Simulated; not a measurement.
# Li: valence-band photoemission

What would valence photoemission of Li look like, and what sets its shape?

Calculated with an electronic-structure code; DFT, PBE, plane-wave PAW, default files, scalar-relativistic, in the first sound run; inputs show where later runs differ.

**1. Starting point**

It takes space group Im-3m (No. 229, cubic). Conventional cell: a = 3.509 Å, b = 3.509 Å, c = 3.509 Å, α = 90.00°, β = 90.00°, γ = 90.00°. Nearest to Li lie 8 Li at 3.04 Å.

**2. The base run**

The base run gives the projected DOS, from which the spectra are built. The DOS is taken on a denser mesh than the density.

File input.yaml:

```yaml
crystal:
  lattice:
    - [-1.75465, 1.75465, 1.75465]
    - [1.75465, -1.75465, 1.75465]
    - [1.75465, 1.75465, -1.75465]
  atoms:
    - { symbol: Li, position: [0.0, 0.0, 0.0] }
kpoints:
  mp_grid: { grid: [16, 16, 16] }
  band_path:
    path:
      - [[0.0, 0.0, 0.0], [0.5, -0.5, 0.5], [0.0, 0.0, 0.5], [0.0, 0.0, 0.0], [0.25, 0.25, 0.25], [0.5, -0.5, 0.5]]
      - [[0.25, 0.25, 0.25], [0.0, 0.0, 0.5]]
    npoints: 15
scf:
  occupations: { method: fermi_dirac, width: 0.05 }
  n_extra_bands: 8
hamiltonian:
  xc: pbe
  pseudopotentials: { kind: paw }
output:
  forces: true
  stress: true
  dos:
    projected: true
    de: 0.05
    e_range: [-28, 12]
    nscf_kmesh: { grid: [28, 28, 28] }
  fatbands: true
```

The run is started by

```
> dft run input.yaml --threads 2 --pin off --max-ram 4096MiB --backend cpu --events-out ev --progress --plain --runs-dir out
```

Numbers of over 12 decimals in the logs are rounded to 6 here.

What it wrote:

```text
scf.n_extra_bands = 8 over 2 filled bands (N_el = 3.0): the run solves 10 bands
Engine: dft, aarch64-unknown-linux-gnu
Pseudopotentials: kind: paw
Pseudopotential: Li, paw, valence charge 3, recommended cutoff 420 eV (normal), Li.paw
Functional definition: PBE
  parameter kappa = 0.804
  parameter beta = 0.066725
  exchange = pbe_x(kappa = kappa, mu = beta*pi^2/3)
  correlation = pbe_c(beta = beta)
Crystal: 1 atoms, lattice volume = 21.609 Å³
Basis set: ecut = 420 eV, 429 PW (Γ), exchange–correlation on 48×48×48 points (8 copies of the dense FFT grid, shifted against one another)
Bands: 10, of which v1, the nominal top of the filled ones, is band 2 counted from 1 (1 counted from 0)
Symmetry: 48 space group operations
Space group: Im-3m (ITA 229), of the structure as read, at distance tolerance 2.8e-5 Å
k-points: 145 of 4096
Non-local potential: Li, projectors of the file, l = 0: 3, l = 1: 2, l = 2: 1
PAW form: soft (Blöchl's): semilocal exchange-correlation on the pseudo side does not see the compensation charge
PAW one-centre angular grid: Li, 110 points (default); XC on 64 Gauss nodes
Initial density: superposition of atomic densities (neutral atoms: chi_scale 0, normalization atom), corrected by the library's trained network
Initial wavefunctions: pseudopotential atomic-orbital guess
Functional: x = pbe(κ = 0.804, μ = 0.219515), c = pbe(β = 0.066725)
SCF iter   1: F=—  HF=-204.685348 eV  |F-HF|=—  |Δ(HF+E_count)|=         —  Δρ=1.71e-4  dr2=4.86e-6  ethr=1.77e-3  ⟨swp⟩=4.4  Hψ=8835  notcnv=0  defer=165
preconditioner: auto → none  [metal: Δε(μ)=0.037 eV  Ē_g=16.057 eV  σ=0.050 eV  W_gap=0.18  n_scr=0 (ndim 8)  ℏωp=8.0 eV  f_vac=0.000  D(μ)=0.55/eV (n_scr^D=0)]
SCF iter   2: F=—  HF=-204.685349 eV  |F-HF|=—  |Δ(HF+E_count)|=   9.53e-7  Δρ=8.90e-5  dr2=1.28e-6  ethr=1.62e-7  ⟨swp⟩=2.1  Hψ=2807  notcnv=0  defer=243
iter 3 did not close the SCF: its close was put off for the readings that it lacked (scf_convergence_deferred on its scf_iter line)
SCF iter   3: F=-204.685351 eV  HF=-204.685351 eV  |F-HF|=1.13e-9  |Δ(HF+E_count)|=   1.97e-6  Δρ=4.51e-6  dr2=2.04e-9  ethr=4.28e-8  ⟨swp⟩=2.0  Hψ=1219  notcnv=0  defer=243
iter 4 did not close the SCF: its close was put off for the readings that it lacked (scf_convergence_deferred on its scf_iter line)
SCF iter   4: F=-204.685351 eV  HF=-204.685351 eV  |F-HF|=7.77e-11  |Δ(HF+E_count)|=  9.74e-10  Δρ=6.68e-7  dr2=6.65e-11  ethr=6.81e-11  ⟨swp⟩=2.0  Hψ=1291  notcnv=0  defer=243
iter 5 did not close the SCF: its close was put off for the readings that it lacked (scf_convergence_deferred on its scf_iter line)
SCF iter   5: F=-204.685351 eV  HF=-204.685351 eV  |F-HF|=1.88e-12  |Δ(HF+E_count)|=  8.98e-11  Δρ=8.76e-8  dr2=8.69e-13  ethr=2.22e-12  ⟨swp⟩=2.1  Hψ=1299  notcnv=0  defer=243
SCF iter   6: F=-204.685351 eV  HF=-204.685351 eV  |F-HF|=0.00e0  |Δ(HF+E_count)|=  1.93e-12  Δρ=1.32e-8  dr2=2.08e-14  ethr=1.00e-12  ⟨swp⟩=4.1  Hψ=5541  notcnv=0
SCF 1 converged in 6 iterations: F = -204.685351 eV  dr2 = 2.08e-14
  greatest PAW one-centre occupation: 1.000 electrons in one spin orbital (limit 2), on the Li atom at site 0 (counted from 0), in its partial waves of l = 0
NSCF: frozen V_eff on 92 k-points
NSCF: frozen V_eff on 624 k-points
SCF converged after 6 iterations
Free energy (F): -204.685351 eV
Harris-Foulkes:  -204.685351 eV  (|F-HF|=0.00e0)
Internal energy: -204.681052 eV  (E = F + TS)
E sigma→0 (E₀):  -204.683202 eV
Entropy (-TS):   -0.004299 eV (-4.299 meV/atom)
Fermi energy:    0.813786 eV
--- Per-component energies (eV) ---
  E_band       = -92.106244
  E_kinetic    = 20.986787
  E_local      = -134.098704  (includes V_loc(G=0)·N_el)
  E_nonlocal   = -33.271349
  E_hartree    = 39.869055
  E_xc         = -9.966159
  E_vxc        = -12.825539  (∫ρ·V_xc dr)
  E_paw        = -21.003096  (= ΣΔE_a)
  E_vpaw       = -12.635561  (= ΣTr[D̂ρ^β])
  E_aug_tail   = 0.000010  (compensation charges beyond the density's cutoff)
  E_ewald      = -67.197595
  E_smearing   = -0.004299  (= −TS)
  E_closure    = 0.000000  (closes the sum)
  Σ components = -204.685351   (vs F -204.685351, Δ=0.00e0)
--- Forces (eV/Å), atoms counted from 1 ---
  atom   1  Li     0.00000000     0.00000000    -0.00000000
  max |Σ_I F_I| component: 1.44e-32 eV/Å
--- Stress (GPa, compression-positive) ---
       -0.801731      -0.000000       0.000000
       -0.000000      -0.801731       0.000000
       -0.000000       0.000000      -0.801731
  P = ⅓ Tr σ = -0.8017 GPa (-8.017 kbar)
--- Band table (eV; the first three rows and the last of 145) ---
  k-point 0: bands = ["-45.8010", "-2.6642", "14.7741", "14.7741", "14.7741", "19.4125", "19.4125", "19.4125", "20.3560", "20.3560"]
  k-point 1: bands = ["-45.8004", "-2.5918", "14.2973", "14.4185", "14.6528", "18.3081", "18.4906", "19.6586", "19.9531", "20.0086"]
  k-point 2: bands = ["-45.7988", "-2.3746", "12.9069", "13.6564", "14.3081", "17.3094", "17.3124", "19.2722", "20.5991", "21.2695"]
  k-point 144: bands = ["-45.7756", "6.1205", "6.1205", "6.1205", "8.3209", "8.3209", "13.5689", "28.3377", "28.3377", "28.3377"]
```

It took 3.8 s on 2 threads of Arm Neoverse V1, shared host; peak memory 0.31 GiB.

Numbers from this step:

| Property | Result |
| --- | --- |
| free energy | -204.6854 eV |
| energy at zero smearing | -204.6832 eV |
| smearing term TS | 0.004299 eV |
| Fermi energy | 0.8138 eV |
| symmetry operations | 48 |
| pressure | -0.8017 GPa |
| zero of energy | Fermi level |
| share of occupied states in no projected shell | 0.0876 of the occupied states in the window |
| DOS at the Fermi level | 0.4851 states/eV/cell |

Electronic bands along the path, in eV, zero at the Fermi level; # counts the bands kept:

```tsv
point	#1	#2	#3
Γ	-3.50	13.94	13.94
0.47 of the way	-1.46	8.56	8.56
H	5.28	5.28	5.28
0.47 of the way	1.93	3.74	6.55
N	0.25	3.02	9.90
0.47 of the way	-2.19	7.80	11.10
Γ	-3.50	13.94	13.94
0.47 of the way	-1.99	8.88	8.88
P	3.25	3.25	3.25
0.53 of the way	2.59	2.59	5.71
H	5.28	5.28	5.28
jump to P	3.25	3.25	3.25
0.47 of the way	1.10	3.14	6.68
N	0.25	3.02	9.90
```

Of the projections kept (Li s, not projected), the largest for each band there; the rest of the weight can lie on other orbitals:

```tsv
point	#1	#2	#3
Γ	Li s 1.00	not projected 1.00	not projected 1.00
H	not projected 1.00	not projected 1.00	not projected 1.00
N	not projected 1.00	Li s 0.98	not projected 1.00
Γ	Li s 1.00	not projected 1.00	not projected 1.00
P	not projected 1.00	not projected 1.00	not projected 1.00
H	not projected 1.00	not projected 1.00	not projected 1.00
```

The electronic bands as a text plot (rows in eV, shown from -3.5 to 3.3 only):

```
    3.1 |                  ***                  *      *   ******
    2.8 |                                        *    *    *
    2.5 |         *                            *  *
    2.3 |               *                          ***
    2.0 |                                                   *
    1.7 |        *
    1.4 |                *                                   *
    1.1 |
    0.9 |                 *                   *               *
    0.6 |                  *                                   *
    0.3 |                   **               *                  *
    0.0 |       *
   -0.3 |                     *
   -0.5 |                      *
   -0.8 |      *
   -1.1 |                                   *
   -1.4 |     *                 *          *
   -1.7 |
   -2.0 |    *
   -2.2 |                        *
   -2.5 |                                 *
   -2.8 |   *                     *      *
   -3.1 |  *                       *
   -3.4 |**                         *****
         Γ           H       N        Γ         P        H|P    N
```

The DOS has structure finer than the step of the table below, so its rows give means over 0.5 eV, whole bins alone (the curve runs from -4.97 to 11.9 eV). Peaks (eV: height): total 0.33: 0.605, 3.12: 0.879, 5.83: 0.707, 11.32: 1.19; Li 2s -0.38: 0.347, 3.12: 0.484, 5.83: 0.222, 8.12: 0.0816; Li 2p* 0.42: 0.322, 11.32: 1.15.

* holds the states left over by the projection beside any projected weight of its own. DOS against E, zero at the Fermi level; means over each step; values in states/eV/cell:

```tsv
E (eV)	total	Li 2s	Li 2p*
-4.0	0	0	0
-3.5	0.0369	0.0369	4.7e-5
-3.0	0.154	0.153	5.9e-4
-2.5	0.221	0.218	0.00216
-2.0	0.272	0.266	0.00571
-1.5	0.316	0.303	0.0132
-1.0	0.360	0.331	0.0291
-0.5	0.409	0.345	0.0645
0.0	0.497	0.330	0.167
0.5	0.560	0.245	0.315
1.0	0.441	0.145	0.296
1.5	0.323	0.0737	0.249
2.0	0.200	0.0329	0.167
2.5	0.125	0.0160	0.109
3.0	0.450	0.184	0.267
3.5	0.662	0.244	0.418
4.0	0.519	0.112	0.407
4.5	0.452	0.0572	0.395
5.0	0.408	0.0328	0.375
5.5	0.503	0.0736	0.429
6.0	0.685	0.181	0.504
6.5	0.638	0.102	0.535
7.0	0.584	0.0554	0.528
7.5	0.537	0.0307	0.506
8.0	0.575	0.0618	0.513
8.5	0.635	0.0658	0.570
9.0	0.660	0.0413	0.619
9.5	0.687	0.0250	0.662
10.0	0.667	0.0160	0.652
10.5	0.645	0.0147	0.630
11.0	0.807	0.0222	0.785
11.5	1.02	0.0279	0.992
```

This run's widths, added to any smearing of the DOS itself: Gaussian 0.45 eV, Lorentzian 0.1 eV plus 0.03 an eV of depth. Intensity against binding energy, zero at the Fermi level; values in % of the maximum within 13 eV:

```tsv
binding energy (eV)	21.2 eV	150 eV	1486.7 eV = 5414.7 eV
-1.43	0.964	0.965	0.965
-1.23	1.18	1.18	1.18
-1.12	1.32	1.32	1.32
-0.93	1.71	1.71	1.71
-0.72	2.40	2.39	2.39
-0.53	4.19	4.15	4.15
-0.42	6.51	6.42	6.40
-0.23	19.5	19.1	19.1
-0.03	48.9	48.0	47.9
0.17	80.9	79.8	79.7
0.28	91.0	90.1	90.0
0.47	99.3	98.9	98.8
0.68	99.7	99.9	99.9
0.78	99.0	99.4	99.5
0.97	96.7	97.5	97.6
1.18	93.7	94.7	94.8
1.38	90.2	91.3	91.5
1.48	88.3	89.4	89.6
1.68	84.1	85.3	85.4
1.88	79.5	80.7	80.8
2.08	74.4	75.6	75.8
2.17	71.7	72.9	73.1
2.38	65.9	67.1	67.2
2.58	59.5	60.5	60.7
2.77	52.2	53.1	53.3
2.88	48.1	49.0	49.1
3.08	38.7	39.4	39.5
3.27	27.4	27.9	28.0
3.38	21.4	21.8	21.9
3.58	11.0	11.2	11.3
3.77	5.06	5.15	5.16
3.98	2.69	2.73	2.74
4.08	2.15	2.18	2.19
4.28	1.54	1.56	1.56
4.47	1.19	1.21	1.21
4.67	0.965	0.979	0.981
4.78	0.878	0.891	0.893
4.97	0.740	0.750	0.752
```

Maxima picked by a test of local sharpness, so broad peaks and shoulders can be missing; peaks within 0.45 eV of a curve's cut are left out. Valence peaks, by row:

```tsv
photon energy (eV)	binding energy (eV)	height (% of the maximum within 13 eV)	main shell	its share (%)
21.2	0.6	100	Li 2s	97.85
150	0.6	100	Li 2s	99.71
1487	0.65	100	Li 2s	99.98
5415	0.65	100	Li 2s	100
```

Broadened DOS, unweighted empty DOS against E, zero at the Fermi level; read off at these points:

E (eV), broadened DOS, unweighted empty DOS (states/eV/cell) and a bar:
```
    -0.93      0.000 
    -0.62      0.001 
    -0.23      0.079 ##
    -0.03      0.245 #######
     0.07      0.349 ###########
     0.38      0.539 ################
     0.47      0.547 #################
     0.68      0.518 ################
     1.07      0.423 #############
     1.38      0.352 ###########
     1.68      0.281 #########
     2.08      0.183 ######
     2.38      0.136 ####
     2.67      0.174 #####
     3.08      0.524 ################
     3.38      0.682 #####################
     3.67      0.598 ##################
     3.98      0.526 ################
     4.38      0.467 ##############
     4.67      0.435 #############
     4.97      0.414 #############
     5.38      0.465 ##############
     5.67      0.585 ##################
     5.97      0.669 ####################
     6.08      0.674 #####################
     6.38      0.651 ####################
     6.67      0.618 ###################
     6.97      0.586 ##################
     7.28      0.557 #################
     7.67      0.539 ################
     7.97      0.572 #################
     8.28      0.615 ###################
     8.68      0.644 ####################
     8.97      0.659 ####################
     9.28      0.675 #####################
     9.68      0.690 #####################
     9.97      0.669 ####################
    10.28      0.644 ####################
    10.57      0.659 ####################
    10.97      0.801 ########################
    11.28      0.986 ##############################
```

The spectra weight each projected shell by its atomic cross section (Dirac–Hartree–Slater) and angular factor, for linear light with the analyser at 0° from the polarisation. Broadening, on top of any smearing of the DOS itself: a Gaussian of 0.45 eV and a Lorentzian of 0.1 eV plus 0.03 times the binding energy (full widths), Fermi edge at 300 K. Curves are cut 10 eV under the photon energy, above any shell that the free atom's threshold puts out of reach, or at the lower edge of the window: 5 eV at 21.2 eV, 5 eV at 150 eV, 5 eV at 1486.7 eV and 5 eV at 5414.7 eV. A star in tables and legends marks shells that hold the states left over by the projection (8.8 % of the filled ones), a stand-in for orbitals that the files don't project on. Dipole terms alone, which is rough above 3 keV; no background, satellites or final-state effects.

Share of each shell in the spectrum's area (%), by photon energy:

```tsv
shell	21.2 eV	150 eV	1486.7 eV	5414.7 eV
Li 2s	98.7	99.8	100.0	100.0
```

Cross sections used, in Mb an electron:

```tsv
shell	21.2 eV	150 eV	1486.7 eV	5414.7 eV
Li 2s	0.47	0.0070	1.1e-5	1.7e-7
```

At the Fermi level the DOS is 0.49 states/eV a cell.

**3. With LDA**

This step: DFT, LDA, plane-wave PAW, default files, scalar-relativistic.

The run is repeated with LDA on the same cell, to see how much the levels hang on the functional.

input.yaml: that of step 2 with these lines changed.

```diff
@@ -18,3 +18,3 @@
 hamiltonian:
-  xc: pbe
+  xc: lda
   pseudopotentials: { kind: paw }
```

What it wrote:

```text
[...]
Crystal: 1 atoms, lattice volume = 21.609 Å³
Basis set: ecut = 420 eV, 429 PW (Γ)
Bands: 10, of which v1, the nominal top of the filled ones, is band 2 counted from 1 (1 counted from 0)
Symmetry: 48 space group operations
[...]
k-points: 145 of 4096
[...]
SCF iter   1: F=—  HF=-201.632669 eV  |F-HF|=—  |Δ(HF+E_count)|=         —  Δρ=4.24e-3  dr2=1.04e-3  ethr=1.77e-3  ⟨swp⟩=4.0  Hψ=8275  notcnv=0  defer=162
[...]
SCF iter   6: F=-201.628405 eV  HF=-201.628405 eV  |F-HF|=0.00e0  |Δ(HF+E_count)|=  2.73e-12  Δρ=4.92e-9  dr2=1.91e-15  ethr=1.00e-12  ⟨swp⟩=4.3  Hψ=5671  notcnv=0
SCF 1 converged in 6 iterations: F = -201.628405 eV  dr2 = 1.91e-15
[...]
NSCF: frozen V_eff on 92 k-points
[...]
SCF converged after 6 iterations
Free energy (F): -201.628405 eV
[...]
Internal energy: -201.624006 eV  (E = F + TS)
E sigma→0 (E₀):  -201.626205 eV
Entropy (-TS):   -0.004399 eV (-4.399 meV/atom)
Fermi energy:    0.707356 eV
[...]
--- Stress (GPa, compression-positive) ---
       -1.551375      -0.000000       0.000000
       -0.000000      -1.551375       0.000000
        0.000000      -0.000000      -1.551375
  P = ⅓ Tr σ = -1.5514 GPa (-15.514 kbar)
--- Band table (eV; the first three rows and the last of 145) ---
[...]
```

The job ended after 3.2 s (2 threads; peak memory 0.31 GiB).

Numbers from this step:

```
free energy                                    : -201.6284 eV
energy at zero smearing                        : -201.6262 eV
smearing term TS                               : 0.004399 eV
Fermi energy                                   : 0.7074 eV
pressure                                       : -1.551 GPa
share of occupied states in no projected shell : 0.0899 of the occupied states in the window
DOS at the Fermi level                         : 0.4956 states/eV/cell
```

Electronic bands along the path, in eV, zero at the Fermi level; # counts the bands kept:

```tsv
point	#1	#2	#3
Γ	-3.44	13.67	13.67
0.47 of the way	-1.43	8.44	8.44
H	5.19	5.19	5.19
0.47 of the way	1.91	3.73	6.45
N	0.23	3.06	9.72
0.47 of the way	-2.15	7.76	10.91
Γ	-3.44	13.67	13.67
0.47 of the way	-1.96	8.82	8.82
P	3.23	3.23	3.23
0.53 of the way	2.56	2.56	5.69
H	5.19	5.19	5.19
jump to P	3.23	3.23	3.23
0.47 of the way	1.08	3.15	6.64
N	0.23	3.06	9.72
```

Of the projections kept (Li s, not projected), the largest for each band there; the rest of the weight can lie on other orbitals:

(Unchanged from step 2.)

The electronic bands as a text plot (rows in eV, shown from -3.4 to 3.2 only):

```
    3.1 |                  ***                  *      *   ******
    2.8 |                                        *    *    *
    2.5 |         *                            *
    2.3 |               *                         ****
    2.0 |                                                   *
    1.7 |        *
    1.4 |                *                                   *
    1.1 |
    0.9 |                 *                   *
    0.6 |                  *                                  *
    0.3 |                   **               *                 **
    0.0 |       *
   -0.2 |                     *
   -0.5 |                      *
   -0.8 |      *
   -1.1 |                                   *
   -1.4 |     *                 *
   -1.6 |                                  *
   -1.9 |    *
   -2.2 |                        *
   -2.5 |                                 *
   -2.8 |   *                     *      *
   -3.0 |  *                       *
   -3.3 |**                         *****
         Γ           H       N        Γ         P        H|P    N
```

Maxima picked by a test of local sharpness, so broad peaks and shoulders can be missing; peaks within 0.45 eV of a curve's cut are left out. Valence peaks, by row:

```tsv
photon energy (eV)	binding energy (eV)	height (% of the maximum within 13 eV)	main shell	its share (%)
21.2	0.65	100	Li 2s	97.91
100	0.65	100	Li 2s	99.6
1487	0.65	100	Li 2s	99.98
9252	0.65	100	Li 2s	100
```

Spectra as before, but with a recipe of its own (widths, and in some runs the light), which changes peak heights and what is resolved: Gaussian 0.6 eV, Lorentzian 0.05 eV plus 0.03 times the binding energy, linear light, analyser at 0°, Fermi edge at 20 K; some photon energies differ too.

Side by side:

```tsv
quantity	this run	base run	difference
DOS at the Fermi level (states/eV/cell)	0.4956	0.4851	0.0105
```

(Continued in part 2 of 3.)

[Logs are printed without paths, hosts, clocks, repeated set-up lines and the standing remarks that a program may print on its own settings, such as how far it seeks lower states.]

[Hosts, paths, dates, database ids (printed as entryN), source tags and the programs' standing remarks are cut or masked in the printed files.]

[Maps of the electrostatic potential energy from the program leave out the sawtooth potential of an applied field or a dipole correction, so their vacuum need not be flat; work functions include it.]

[Peak lists hold at most the 14 tallest peaks of each spectrum; further lines can be left out.]
